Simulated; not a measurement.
# Minibands of ZrS2/SnSe2 superlattices, part 3 of 4

Wanted: band edges and complex bands along the stacking of ZrS2/SnSe2. The crystals are ZrS2 1T layers and SnSe2 1T layers, on a common net of side 3.67 Å (+0.0 % and -4.4 % against typed lattice constants near PBE's). Layer spacings come from each crystal relaxed along the normal on that net, and the joins take the mean spacing. The stacks are then relaxed. The first steps treat the bulk crystals alone. r2SCAN has lattice constants of its own, so the true strain differs.

r2SCAN+D3(BJ) DFT, plane waves, PAW files (the session's first sound run).

So far, gap on path (eV): step 3 (the bulk crystal and its band edges, strain 0, crystal ZrS2 1T layers) 1.17; step 5 (the bulk crystal and its band edges, strain -0.0443, crystal SnSe2 1T layers) 0.685.

### Step 7. Band edges of the superlattice, atomic layers of each crystal 3×12

This step: r2SCAN DFT, plane waves, PAW files.

The band edges of this cell are searched, off the mesh as well. The next step's energy window follows from its gap.

File input.yaml:

```yaml
crystal:
  lattice:
    - [3.67, 0.0, 0.0]
    - [-1.835, 3.1783132319, 0.0]
    - [0.0, 0.0, 31.4935040467]
  atoms:
    - { symbol: S, position: [0.3333333333, 0.6666666667, 0.0] }
    - { symbol: Zr, position: [0.0, 0.0, 0.0457590781] }
    - { symbol: S, position: [0.6666666667, 0.3333333333, 0.0915181562] }
    - { symbol: Se, position: [0.3333333333, 0.6666666667, 0.1887870772] }
    - { symbol: Sn, position: [0.0, 0.0, 0.2403369082] }
    - { symbol: Se, position: [0.6666666667, 0.3333333333, 0.2918867393] }
    - { symbol: Se, position: [0.3333333333, 0.6666666667, 0.3924018571] }
    - { symbol: Sn, position: [0.0, 0.0, 0.4439516881] }
    - { symbol: Se, position: [0.6666666667, 0.3333333333, 0.4955015192] }
    - { symbol: Se, position: [0.3333333333, 0.6666666667, 0.596016637] }
    - { symbol: Sn, position: [0.0, 0.0, 0.647566468] }
    - { symbol: Se, position: [0.6666666667, 0.3333333333, 0.6991162991] }
    - { symbol: Se, position: [0.3333333333, 0.6666666667, 0.7996314169] }
    - { symbol: Sn, position: [0.0, 0.0, 0.8511812479] }
    - { symbol: Se, position: [0.6666666667, 0.3333333333, 0.902731079] }
kpoints:
  mp_grid: { grid: [8, 8, 2] }
  band_path: { path: [VBM, CBM], npoints: 24 }
scf:
  occupations: { method: fixed }
  max_iter: 120
hamiltonian:
  xc: r2scan
output:
  eigenvalues: true
  write_potential: true
  write_density: true
  volumetric_format: npy
  elf: true
```

On the command line:

```bash
dft run input.yaml --threads 4 --pin off --max-ram 10240MiB --backend cpu --events-out ev --progress --plain --runs-dir out
```

Numbers of over 12 decimals in the logs are rounded to 6 here.

What it wrote:

```text
[...]
Crystal: 15 atoms, lattice volume = 367.353 Å³
Basis set: ecut = 500 eV, 9391 PW (Γ), exchange–correlation on 108×108×960 points (64 copies of the dense FFT grid, shifted against one another)
Bands: 125, of which v1, the nominal top of the filled ones, is band 104 counted from 1 (103 counted from 0)
Symmetry: 12 space group operations
[...]
k-points: 20 of 128
[...]
SCF iter   1: F=—  HF=-73995.999120 eV  |F-HF|=—  |Δ(HF+E_count)|=         —  Δρ=6.81e-3  dr2=3.89e-1  dr2_τ=6.96e-2  ethr=1.77e-3  ⟨swp⟩=5.0  Hψ=7720  notcnv=0  defer=363
[...]
SCF iter  10: F=-73996.088647 eV  HF=-73996.088647 eV  |F-HF|=1.73e-9  |Δ(HF+E_count)|=   2.13e-8  Δρ=1.41e-6  dr2=9.34e-9  dr2_τ=1.16e-9  ethr=4.81e-11  ⟨swp⟩=10.4  Hψ=9413  notcnv=0
SCF 1 converged in 10 iterations: F = -73996.088647 eV  dr2 = 9.34e-9
[...]
SCF converged after 10 iterations
Free energy (F): -73996.088647 eV
[...]
Internal energy: -73996.088647 eV  (E = F + TS)
E sigma→0 (E₀):  -73996.088647 eV
Fermi energy:    8.306207 eV
[...]
--- Band table (eV; the first three rows and the last of 20) ---
  k-point 0: bands = [... 100 lower, 8.2211, 8.2211, 8.2517, 8.2517, 9.4472, 9.4472, 10.1719, 10.5758, ... 17 higher]
  k-point 1: bands = [... 100 lower, 8.2236, 8.2236, 8.2508, 8.2508, 9.4472, 9.4472, 10.3062, 10.3533, ... 17 higher]
  k-point 2: bands = [... 100 lower, 8.1584, 8.2057, 8.2652, 8.3051, 9.5246, 9.9261, 10.6835, 11.0485, ... 17 higher]
  k-point 19: bands = [... 100 lower, 7.0130, 7.1115, 7.2427, 7.3609, 9.7716, 9.9515, 10.0460, 10.2260, ... 17 higher]
```

Elapsed: 2.1 min, on 4 threads of Intel Xeon Platinum 8488C (Sapphire Rapids), shared host; peak memory 2.8 GiB.

This step gave:

* free energy: -73996.0886 eV
* gap on the k-mesh: 0.5243 eV
* gap on path: 0.5215 eV, by band count; negative where bands overlap
* edge places on path: 0, 0.7761 1/A along the path

Electronic bands along the path, in eV, zero at the Fermi level (highest filled level under fixed occupations); v1 is the highest filled band, c1 the lowest empty one:

```csv
point,v4,v3,v2,v1,c1,c2,c3,c4
VBM,-0.14,-0.09,-0.04,0.00,1.22,1.53,2.33,2.65
halfway,-0.49,-0.41,-0.32,-0.25,0.87,1.48,1.66,1.86
CBM,-0.72,-0.64,-0.53,-0.46,0.52,0.73,0.90,1.04
```

Valence density in the ca plane at fractional y = 0.000, with atoms of Zr and Sn within 0.2 Å of it. It is the smooth field of the valence electrons, not physical close to the nuclei.

Ten steps, logarithmic in the rise over the least value, from '0' (0 e/Å³) to '9' (14 e/Å³), each cell a mean:
```
13677641000000000136897421000000001247986310
12466531100000001124664311000000001134664211
22233222110000011222332222110000112222332221
22211122211000122221111222210000122221111222
22211122221000122221111222211001122221111222
22211122221000122221111222211001122221111222
22222222210000112222222222110000112222222222
12345421110000011123443221100000011223443211
12567641000000001135786321000000001136875311
13676752000000000137997421000000001247997310
```
Columns run along c (16.0 Å, from fractional 0.00 to 0.51 of the cell), rows up along a (3.7 Å). Atoms in or near the plane, at fractional coordinates: Zr at (0.05, 0.00), Sn at (0.24, 0.00), Sn at (0.44, 0.00).

ELF in the ca plane at fractional y = 0.000, with atoms of Zr and Sn within 0.2 Å of it. It is the smooth field of the valence electrons, not physical close to the nuclei.

Values, 6 rows by 16 columns, each cell a mean:
```
0.29 0.68 0.36 0.09 0.01 0.07 0.23 0.10 0.21 0.14 0.02 0.03 0.17 0.18 0.13 0.21
0.40 0.31 0.37 0.48 0.06 0.44 0.50 0.26 0.39 0.52 0.17 0.24 0.53 0.34 0.28 0.52
0.71 0.24 0.68 0.70 0.13 0.69 0.66 0.24 0.51 0.73 0.32 0.44 0.72 0.42 0.30 0.69
0.66 0.18 0.61 0.67 0.11 0.65 0.64 0.25 0.50 0.70 0.29 0.40 0.70 0.42 0.31 0.67
0.31 0.53 0.31 0.34 0.04 0.29 0.39 0.23 0.32 0.38 0.10 0.15 0.40 0.29 0.25 0.41
0.32 0.53 0.39 0.05 0.01 0.04 0.20 0.05 0.19 0.09 0.01 0.02 0.12 0.15 0.09 0.17
```
Columns run along c (16.0 Å, from fractional 0.00 to 0.51 of the cell), rows up along a (3.7 Å). Atoms in or near the plane, at fractional coordinates: Zr at (0.05, 0.00), Sn at (0.24, 0.00), Sn at (0.44, 0.00).

Electrostatic potential energy in the ca plane at fractional y = 0.000, with atoms of Zr and Sn within 0.2 Å of it. With pseudopotentials it is smooth inside the atoms' cores, unlike the true potential.

Ten even steps from '0' (-9 eV) to '9' (14 eV), each cell a mean:
```
79999999986149940689999999973089803799999998
89999999987402203789999999986103016899999998
88999999887642246788999999887531357889999998
77899998777776677777899998777776777778999988
56789998656788887656899997657888887567999987
66799998766787787667899997667777777667999987
77899999877764467778999998777654567778999998
88999999987510015789999999886300036889999998
89999999987217711689999999984048404899999998
79999999986059960689999999973199913799999998
```
Columns run along c (16.0 Å, from fractional 0.49 to 1.00 of the cell; values clipped at the 3rd and 97th percentile), rows up along a (3.7 Å). Atoms in or near the plane, at fractional coordinates: Sn at (0.65, 0.00), Sn at (0.85, 0.00).

The searched edges give 0.522 eV, against 0.524 eV on the mesh.

### Step 8. Minibands and complex bands along the stacking, atomic layers of each crystal 3×12, gap between the searched band edges 0.521505 eV

This step: r2SCAN DFT, plane waves, PAW files; complex bands by layer matching along the plane's normal.

The whole cell is now the period, so open channels are minibands and Im kz is the decay through the stack.

input.yaml: that of step 7 with these lines changed.

```diff
@@ -23,3 +23,2 @@
   mp_grid: { grid: [8, 8, 2] }
-  band_path: { path: [VBM, CBM], npoints: 24 }
 scf:
@@ -31,5 +30,6 @@
   eigenvalues: true
-  write_potential: true
-  write_density: true
-  volumetric_format: npy
-  elf: true
+  transmission:
+    leads: [[0, 0]]
+    kpoints: [[0.0, 0.0], [-0.5, 0.0]]
+    e_range: [-1.5, 2.02]
+    de: 0.05
```

What it wrote:

```text
[...]
Crystal: 15 atoms, lattice volume = 367.353 Å³
Basis set: ecut = 500 eV, 9391 PW (Γ), exchange–correlation on 108×108×960 points (64 copies of the dense FFT grid, shifted against one another)
Bands: 125, of which v1, the nominal top of the filled ones, is band 104 counted from 1 (103 counted from 0)
Symmetry: 12 space group operations
[...]
k-points: 20 of 128
[...]
SCF iter   1: F=—  HF=-73995.999120 eV  |F-HF|=—  |Δ(HF+E_count)|=         —  Δρ=6.81e-3  dr2=3.89e-1  dr2_τ=6.96e-2  ethr=1.77e-3  ⟨swp⟩=5.0  Hψ=7720  notcnv=0  defer=363
[...]
SCF iter  10: F=-73996.088647 eV  HF=-73996.088647 eV  |F-HF|=1.73e-9  |Δ(HF+E_count)|=   2.13e-8  Δρ=1.41e-6  dr2=9.34e-9  dr2_τ=1.16e-9  ethr=4.81e-11  ⟨swp⟩=10.4  Hψ=9413  notcnv=0
SCF 1 converged in 10 iterations: F = -73996.088647 eV  dr2 = 9.34e-9
[...]
transmission: 44 of 88 steps passed
transmission: 88 of 88 steps passed
SCF converged after 10 iterations
Free energy (F): -73996.088647 eV
[...]
Internal energy: -73996.088647 eV  (E = F + TS)
E sigma→0 (E₀):  -73996.088647 eV
Fermi energy:    8.306207 eV
[...]
--- Band table (eV; the first three rows and the last of 20) ---
  k-point 0: bands = [... 100 lower, 8.2211, 8.2211, 8.2517, 8.2517, 9.4472, 9.4472, 10.1719, 10.5758, ... 17 higher]
  k-point 1: bands = [... 100 lower, 8.2236, 8.2236, 8.2508, 8.2508, 9.4472, 9.4472, 10.3062, 10.3533, ... 17 higher]
  k-point 2: bands = [... 100 lower, 8.1584, 8.2057, 8.2652, 8.3051, 9.5246, 9.9261, 10.6835, 11.0485, ... 17 higher]
  k-point 19: bands = [... 100 lower, 7.0130, 7.1115, 7.2427, 7.3609, 9.7716, 9.9515, 10.0460, 10.2260, ... 17 higher]
--- Transmission ---
  basis      : 121 plane waves across, 44 finite elements along
  points     : 2, as listed
  energies   : 71 from -1.500000 to 2.000000 eV about the Fermi level, 0.050000 eV apart; the leads are filled to 0.262140 eV, and channels, transmission and decay are at 0.250000 eV
  crystal 0  : Se8Sn4S2Zr1, at the sites [0, 0], period 31.4935 Å: whole cells are its period
    offset         : up to 0.0000 Å between an atom of the period and one for which it stands
    channels       : 0.000000e0 a spin
    conductance    : none, the energies end too early or step too widely for 300 K: set another output.transmission.e_range or a lower de, or, where they end at an eighth of basis.ecutwfc, a higher one
    slowest decay  : 0.1651 /Å at (0.0000, 0.0000)
```

Elapsed: 31 s, on 4 threads; peak memory 2.7 GiB; 2 min of CPU time.

This step gave:

```yaml
decay_constant_at_the_filling_level_zone_centre: 0.1651 Å⁻¹
decay_constant_at_the_filling_level_slowest_listed_point: 0.1651 Å⁻¹
```

Lower lead, k parallel (0, 0); values up to 0.5722 1/Å, a degenerate pair printed once or twice; energies at which all values exceed this have no row. Im kz of the slowest decaying states against energy, zero at the highest filled level on the SCF mesh:

```csv
energy (eV),decay 1 (Å⁻¹),decay 2 (Å⁻¹)
-1.200,-,-
-1.000,0.00539,0.568
-0.800,0.457,-
-0.600,0.0860,0.234
-0.400,0.118,0.239
-0.200,0.139,0.188
0.000,0.154,0.250
0.200,0.163,0.416
0.400,0.169,0.492
0.600,0.171,0.540
0.800,0.170,0.571
1.000,0.164,-
1.200,0.154,-
1.400,0.138,-
1.600,0.111,-
1.800,0.0595,-
2.000,8.9e-4,-
```

Lower lead, k parallel (-0.5, 0); values up to 0.5722 1/Å, a degenerate pair printed once or twice; energies at which all values exceed this have no row. Table of Im kz of the slowest decaying states by energy, zero at the highest filled level on the SCF mesh:

```csv
energy (eV),decay 1 (Å⁻¹),decay 2 (Å⁻¹),decay 3 (Å⁻¹)
-1.400,0.246,0.329,-
-1.200,0.241,0.314,-
-1.000,0.165,0.245,0.277
-0.800,0.191,0.215,0.259
-0.600,0.0895,0.230,0.278
-0.400,0.177,0.232,0.293
-0.200,0.226,0.294,0.304
0.000,0.213,0.310,0.351
0.200,0.191,0.311,0.389
0.400,0.148,0.305,0.416
0.600,0.124,0.268,0.437
0.800,0.0365,0.325,0.453
1.000,0.0420,0.422,0.465
1.200,0.0611,0.352,0.474
1.400,0.163,0.333,0.480
1.600,0.234,0.314,0.484
1.800,0.289,0.486,-
2.000,0.299,0.486,-
```

At the listed wavevectors the last open channel is at -0.80 eV and the next at +0.75 eV on the grid, wider than the gap, since narrow bands can fall between grid energies. At +0.25 eV, the grid energy nearest the filling level (the middle of the gap on the SCF mesh), the slowest state at the listed wavevectors decays with κ = 0.165 Å⁻¹, its amplitude falling by e over 6.1 Å.

### Step 9. Relaxing the interfaces, stack ZrS2 9 / SnSe2 3, atomic layers of each crystal 9×3

This step: r2SCAN+D3(BJ) DFT, plane waves, PAW files.

System of this step: ZrS2 (9) / SnSe2 (3). The cell holds 12 atoms: 6 S, 3 Zr, 2 Se and 1 Sn. Cell: a = 3.670 Å, b = 3.670 Å, c = 23.943 Å, α = 90.0°, β = 90.0°, γ = 120.0°. Regions: 0: ZrS2, 9 atoms (6 S and 3 Zr); 1: SnSe2, 3 atoms (2 Se and 1 Sn). The structure's axis is c.

The stack is relaxed at a fixed cell, since the spacings at the joins were only estimated. The total length stays as laid.

File input.yaml:

```yaml
crystal:
  lattice:
    - [3.67, 0.0, 0.0]
    - [-1.835, 3.1783132319, 0.0]
    - [0.0, 0.0, 23.9425402984]
  atoms:
    - { symbol: S, position: [0.3333333333, 0.6666666667, 0.0] }
    - { symbol: Zr, position: [0.0, 0.0, 0.06019051] }
    - { symbol: S, position: [0.6666666667, 0.3333333333, 0.12038102] }
    - { symbol: S, position: [0.3333333333, 0.6666666667, 0.2440564951] }
    - { symbol: Zr, position: [0.0, 0.0, 0.304247005] }
    - { symbol: S, position: [0.6666666667, 0.3333333333, 0.364437515] }
    - { symbol: S, position: [0.3333333333, 0.6666666667, 0.4881129901] }
    - { symbol: Zr, position: [0.0, 0.0, 0.5483035001] }
    - { symbol: S, position: [0.6666666667, 0.3333333333, 0.6084940101] }
    - { symbol: Se, position: [0.3333333333, 0.6666666667, 0.7364394628] }
    - { symbol: Sn, position: [0.0, 0.0, 0.804247005] }
    - { symbol: Se, position: [0.6666666667, 0.3333333333, 0.8720545473] }
kpoints:
  mp_grid: { grid: [8, 8, 2] }
scf:
  occupations: { method: fixed }
  max_iter: 120
hamiltonian:
  xc: r2scan
  dispersion: d3bj
output:
  eigenvalues: false
  forces: true
relax:
  f_tol: 0.02
  max_steps: 40
```

What it wrote:

```text
[...]
Crystal: 12 atoms, lattice volume = 279.276 Å³
Basis set: ecut = 500 eV, 7119 PW (Γ), exchange–correlation on 108×108×720 points (64 copies of the dense FFT grid, shifted against one another)
Bands: 71, of which v1, the nominal top of the filled ones, is band 59 counted from 1 (58 counted from 0)
Symmetry: 12 space group operations
[...]
k-points: 20 of 128
[...]
SCF iter   1: F=—  HF=-35034.074018 eV  |F-HF|=—  |Δ(HF+E_count)|=         —  Δρ=7.48e-3  dr2=4.39e-1  dr2_τ=1.15e-1  ethr=1.77e-3  ⟨swp⟩=5.2  Hψ=4404  notcnv=0  defer=178
[...]
SCF iter   7: F=-35034.131151 eV  HF=-35034.131153 eV  |F-HF|=1.33e-6  |Δ(HF+E_count)|=   4.80e-6  Δρ=1.60e-5  dr2=1.48e-6  dr2_τ=5.74e-8  ethr=8.47e-9  ⟨swp⟩=4.1  Hψ=4502  notcnv=0
SCF 1 converged in 7 iterations: F = -35034.131151 eV  dr2 = 1.48e-6
[...]
relax step   1: F+E_penalty+E_count = -35034.13115125 eV  Δ(F+E_penalty+E_count) = +0.000e0 eV  max|allowed force component| = 1.937e-2 eV/Å  Δτ_max = 0.0000 Å  (7 SCF iters, dr2 threshold 1.00e-5 eV, accepted)
[...]
SCF iter   4: F=-35034.131152 eV  HF=-35034.131152 eV  |F-HF|=5.17e-10  |Δ(HF+E_count)|=   8.58e-8  Δρ=8.51e-7  dr2=4.22e-9  dr2_τ=1.87e-10  ethr=8.47e-11  ⟨swp⟩=4.0  Hψ=4464  notcnv=0
SCF 2 converged in 4 iterations: F = -35034.131152 eV  dr2 = 4.22e-9
relax step   2: F+E_penalty+E_count = -35034.13115241 eV  Δ(F+E_penalty+E_count) = -1.163e-6 eV  max|allowed force component| = 1.941e-2 eV/Å  Δτ_max = 0.0000 Å  (4 SCF iters, accepted)
[...]
SCF iter   2: F=-35034.131152 eV  HF=-35034.131152 eV  |F-HF|=3.71e-10  |Δ(HF+E_count)|=  1.38e-10  Δρ=5.34e-7  dr2=1.74e-9  dr2_τ=1.68e-11  ethr=3.57e-12  ⟨swp⟩=3.1  Hψ=3410  notcnv=0
SCF 3 converged in 2 iterations: F = -35034.131152 eV  dr2 = 1.74e-9
SCF converged after 2 iterations
Free energy (F): -35034.131152 eV
[...]
Internal energy: -35034.131152 eV  (E = F + TS)
E sigma→0 (E₀):  -35034.131152 eV
Fermi energy:    7.743882 eV
[...]
--- Forces (eV/Å), atoms counted from 1 ---
  atom   1  S      0.00000000     0.00000000    -0.01797643
  atom   2  Zr     0.00000000    -0.00000000     0.01843328
  atom   3  S     -0.00000000    -0.00000000    -0.00250221
  atom   4  S     -0.00000000     0.00000000     0.00035062
  atom   5  Zr     0.00000000    -0.00000000     0.00000000
  atom   6  S      0.00000000    -0.00000000    -0.00035062
  atom   7  S     -0.00000000     0.00000000     0.00250221
  atom   8  Zr    -0.00000000     0.00000000    -0.01843328
  atom   9  S      0.00000000    -0.00000000     0.01797643
  atom  10  Se     0.00000000    -0.00000000     0.01939938
  atom  11  Sn    -0.00000000     0.00000000     0.00000000
  atom  12  Se     0.00000000     0.00000000    -0.01939938
  max |Σ_I F_I| component: 2.78e-17 eV/Å
--- Relaxed structure (2 steps of the walk, 2 accepted, 0 SCFs on fresh bases) ---
  F+E_penalty+E_count = -35034.13115241 eV   max|allowed force component| = 1.941e-2 eV/Å
  atoms:
    - { symbol: S, position: [0.333333, 0.666667, -8.333351370071185e-12] }
    - { symbol: Zr, position: [0.0, 0.0, 0.060191] }
    - { symbol: S, position: [0.666667, 0.333333, 0.120381] }
    - { symbol: S, position: [0.333333, 0.666667, 0.244056] }
    - { symbol: Zr, position: [0.0, 0.0, 0.304247] }
    - { symbol: S, position: [0.666667, 0.333333, 0.364438] }
    - { symbol: S, position: [0.333333, 0.666667, 0.488113] }
    - { symbol: Zr, position: [0.0, 0.0, 0.548304] }
    - { symbol: S, position: [0.666667, 0.333333, 0.608494] }
    - { symbol: Se, position: [0.333333, 0.666667, 0.736439] }
    - { symbol: Sn, position: [0.0, 0.0, 0.804247] }
    - { symbol: Se, position: [0.666667, 0.333333, 0.872055] }
[...]
```

Elapsed: 13 s, on 4 threads; peak memory 1.7 GiB; 52 s of CPU time.

No atom moved by 0.005 Å in the relaxation.

Numbers from this step:

```
free energy  : -35034.1312 eV
Fermi energy : 7.744 eV
```

The largest force component on a free atom ends at 0.019 eV/Å.

### Step 10. Band edges of the superlattice, atomic layers of each crystal 9×3

This step: r2SCAN DFT, plane waves, PAW files.

Another period, with its own band edges.

input.yaml: that of step 9 with these lines changed.

```diff
@@ -20,2 +20,3 @@
   mp_grid: { grid: [8, 8, 2] }
+  band_path: { path: [VBM, CBM], npoints: 24 }
 scf:
@@ -25,8 +26,6 @@
   xc: r2scan
-  dispersion: d3bj
 output:
-  eigenvalues: false
-  forces: true
-relax:
-  f_tol: 0.02
-  max_steps: 40
+  eigenvalues: true
+  write_potential: true
+  write_density: true
+  volumetric_format: npy
```

What it wrote:

```text
[...]
Crystal: 12 atoms, lattice volume = 279.276 Å³
Basis set: ecut = 500 eV, 7119 PW (Γ), exchange–correlation on 108×108×720 points (64 copies of the dense FFT grid, shifted against one another)
Bands: 71, of which v1, the nominal top of the filled ones, is band 59 counted from 1 (58 counted from 0)
Symmetry: 12 space group operations
[...]
k-points: 20 of 128
[...]
SCF iter   1: F=—  HF=-35032.058213 eV  |F-HF|=—  |Δ(HF+E_count)|=         —  Δρ=7.48e-3  dr2=4.39e-1  dr2_τ=1.15e-1  ethr=1.77e-3  ⟨swp⟩=5.2  Hψ=4582  notcnv=0  defer=176
[...]
SCF iter   9: F=-35032.115065 eV  HF=-35032.115065 eV  |F-HF|=1.20e-9  |Δ(HF+E_count)|=   3.11e-8  Δρ=2.19e-6  dr2=1.70e-8  dr2_τ=6.14e-10  ethr=8.47e-11  ⟨swp⟩=11.4  Hψ=5527  notcnv=0
SCF 1 converged in 9 iterations: F = -35032.115065 eV  dr2 = 1.70e-8
[...]
SCF converged after 9 iterations
Free energy (F): -35032.115065 eV
[...]
Internal energy: -35032.115065 eV  (E = F + TS)
E sigma→0 (E₀):  -35032.115065 eV
Fermi energy:    7.743879 eV
[...]
--- Band table (eV; the first three rows and the last of 20) ---
  k-point 0: bands = [... 55 lower, 7.2928, 7.2928, 7.7098, 7.7098, 8.9391, 8.9391, 8.9523, 8.9523, ... 8 higher]
  k-point 1: bands = [... 55 lower, 7.2927, 7.2927, 7.7098, 7.7098, 8.9390, 8.9390, 8.9524, 8.9524, ... 8 higher]
  k-point 2: bands = [... 55 lower, 6.8145, 6.9209, 7.1965, 7.7439, 9.0085, 9.0286, 9.0563, 9.4216, ... 8 higher]
  k-point 19: bands = [... 55 lower, 5.5538, 5.5896, 6.3972, 6.5571, 9.5059, 9.5097, 9.5567, 9.6183, ... 8 higher]
```

The job ended after 42 s (4 threads; peak memory 1.7 GiB).

This step gave:

```yaml
free_energy: -35032.1151 eV
gap_on_the_k_mesh: 0.5768 eV
gap_on_path: 0.5674 eV, by band count; negative where bands overlap
edge_places_on_path: 0, 1.094 1/A along the path
```

Electronic bands along the path, in eV, zero at the Fermi level (highest filled level under fixed occupations); v1 is the highest filled band, c1 the lowest empty one:

```csv
point,v4,v3,v2,v1,c1,c2,c3,c4
VBM,-0.76,-0.64,-0.48,0.01,1.26,1.28,1.31,1.49
halfway,-1.13,-1.08,-0.82,-0.24,1.18,1.21,1.24,2.19
CBM,-1.71,-1.54,-1.17,-0.51,0.58,0.70,0.74,1.13
```

The searched edges give 0.567 eV, against 0.577 eV on the mesh.

(Continued in part 4 of 4.)

[Logs are printed without paths, hosts, clocks, repeated set-up lines and the standing remarks that a program may print on its own settings, such as how far it seeks lower states.]

[Hosts, paths, dates, database ids (printed as entryN), source tags and the programs' standing remarks are cut or masked in the printed files.]
